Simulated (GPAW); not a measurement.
Consider GaN (wurtzite (GaN)1-x(InN)x, x = 0, P6_3mc).

```xyz
16
Lattice="6.3780 0.0000 0.0000 0.0000 5.5235 0.0000 0.0000 0.0000 5.1850" Properties=species:S:1:pos:R:3 pbc="T T T"
Ga    0.0000    0.0000    0.0009
N     0.0000    1.8411    0.6412
Ga    0.0000    1.8411    2.5934
N     0.0000    0.0000    3.2343
Ga    1.5945    2.7618    0.0009
N     1.5946    4.6029    0.6412
Ga    1.5945    4.6029    2.5934
N     1.5946    2.7618    3.2343
Ga    3.1890    0.0000    0.0009
N     3.1890    1.8411    0.6412
Ga    3.1890    1.8412    2.5934
N     3.1890    0.0000    3.2343
Ga    4.7835    2.7618    0.0009
N     4.7834    4.6029    0.6412
Ga    4.7835    4.6029    2.5934
N     4.7834    2.7618    3.2343
```

Absorber: atom 2, with 4 Ga at 1.95 Å (tetrahedral). Method: GPAW, LDA, excited-electron core hole (neutral cell), 16-atom cell with 5.2 Å between holes, 4×4×4 k points, dipole transitions, Gaussian full width 0.9 eV up to 4 eV, rising linearly to 3.5 eV at 25 eV.

**Question.** Where do the maxima of the N K edge fall?

Main maxima up to 24 eV above the zero (height): 5.2 eV (3.30), 10.7 eV (0.86) and 22.2 eV (1.01). A K edge sees empty p states on the absorber. The total-energy difference is 402.97 eV. One term is added: -7.76 eV, since the hole is spin-paired here and a spin-polarised one costs that much less in the free atom (computed apart). The photon energy is then 395.21 eV. The functional leaves an error in such absolute values: in the free atom LDA prices this hole 3.5 eV below PBE (computed apart), and PBE is itself good to a few eV.

The N K spectrum (energy from the bottom of the conduction band, which holds the excited electron; intensity scaled to a mean of 1 over the first 20 eV; polarised curves are means over the symmetry-equivalent atoms):

```csv
E (eV),isotropic,ε ⊥ c,ε ∥ c
-2.0,0.00,0.00,0.00
-1.5,0.00,0.00,0.00
-1.0,0.00,0.00,0.00
-0.5,0.00,0.00,0.00
0.0,0.00,0.00,0.00
0.5,0.02,0.03,0.01
1.0,0.08,0.09,0.05
1.5,0.18,0.19,0.16
2.0,0.42,0.45,0.37
2.5,1.07,1.07,1.06
3.0,1.86,1.71,2.16
3.5,2.27,2.10,2.62
4.0,2.50,2.37,2.75
4.5,2.56,2.66,2.36
5.0,3.16,3.50,2.50
5.5,3.14,3.45,2.52
6.0,2.39,2.49,2.17
6.5,1.73,1.67,1.84
7.0,1.39,1.19,1.78
7.5,1.40,1.11,1.98
8.0,1.31,1.06,1.80
8.5,1.00,0.89,1.22
9.0,0.78,0.80,0.76
9.5,0.76,0.86,0.54
10.0,0.81,0.99,0.45
10.5,0.85,1.07,0.43
11.0,0.85,1.05,0.45
11.5,0.79,0.93,0.50
12.0,0.68,0.73,0.57
12.5,0.56,0.53,0.63
13.0,0.47,0.39,0.63
13.5,0.39,0.30,0.57
14.0,0.33,0.25,0.50
14.5,0.32,0.25,0.47
15.0,0.35,0.29,0.47
15.5,0.39,0.35,0.49
16.0,0.44,0.40,0.52
16.5,0.48,0.44,0.55
17.0,0.51,0.46,0.59
17.5,0.54,0.49,0.64
18.0,0.59,0.54,0.69
18.5,0.65,0.61,0.73
19.0,0.71,0.69,0.75
19.5,0.76,0.77,0.74
20.0,0.80,0.84,0.73
20.5,0.86,0.92,0.73
21.0,0.92,0.99,0.77
21.5,0.97,1.04,0.83
22.0,1.01,1.06,0.89
22.5,1.00,1.03,0.94
23.0,0.96,0.96,0.96
23.5,0.89,0.86,0.94
24.0,0.81,0.76,0.90
24.5,0.74,0.69,0.85
```

The holes are only 5.2 Å apart, so the shape is probably not converged with cell size; no larger cell was run here. The mesh is coarse (0.30 Å⁻¹ between points), so small maxima may be mesh ripples.

Measured cost of the runs behind these results (GPAW, LDA, GaN, 16 atoms, cutoff 500 eV), all on 4 MPI ranks of Arm Neoverse V1, shared host:

| run | k-mesh | spectrum's k-mesh | empty bands | core hole | wall time |
| --- | --- | --- | --- | --- | --- |
| SCF | 4×5×5 | – | – | – | 61 s |
| core-level spectrum | 3×3×3 | 4×4×4 | 95 | XCH | 1.9 min |

[Banner, clock and machine lines of the logs are left out without a mark of their own.]

[Logs are printed without paths, hosts, clocks, repeated set-up lines and the standing remarks that a program may print on its own settings, such as how far it seeks lower states.]

[Hosts, paths, dates, database ids (printed as entryN), source tags and the programs' standing remarks are cut or masked in the printed files.]

[Lists of maxima count a maximum above −3 eV only where it reaches 4 % of the highest in the window and stands out from its surroundings by 2 % of it (1.5 % where it reaches 55 %); shoulders and weaker maxima are passed over, and of the rest the first, up to two pre-edge ones and the few strongest are named.]
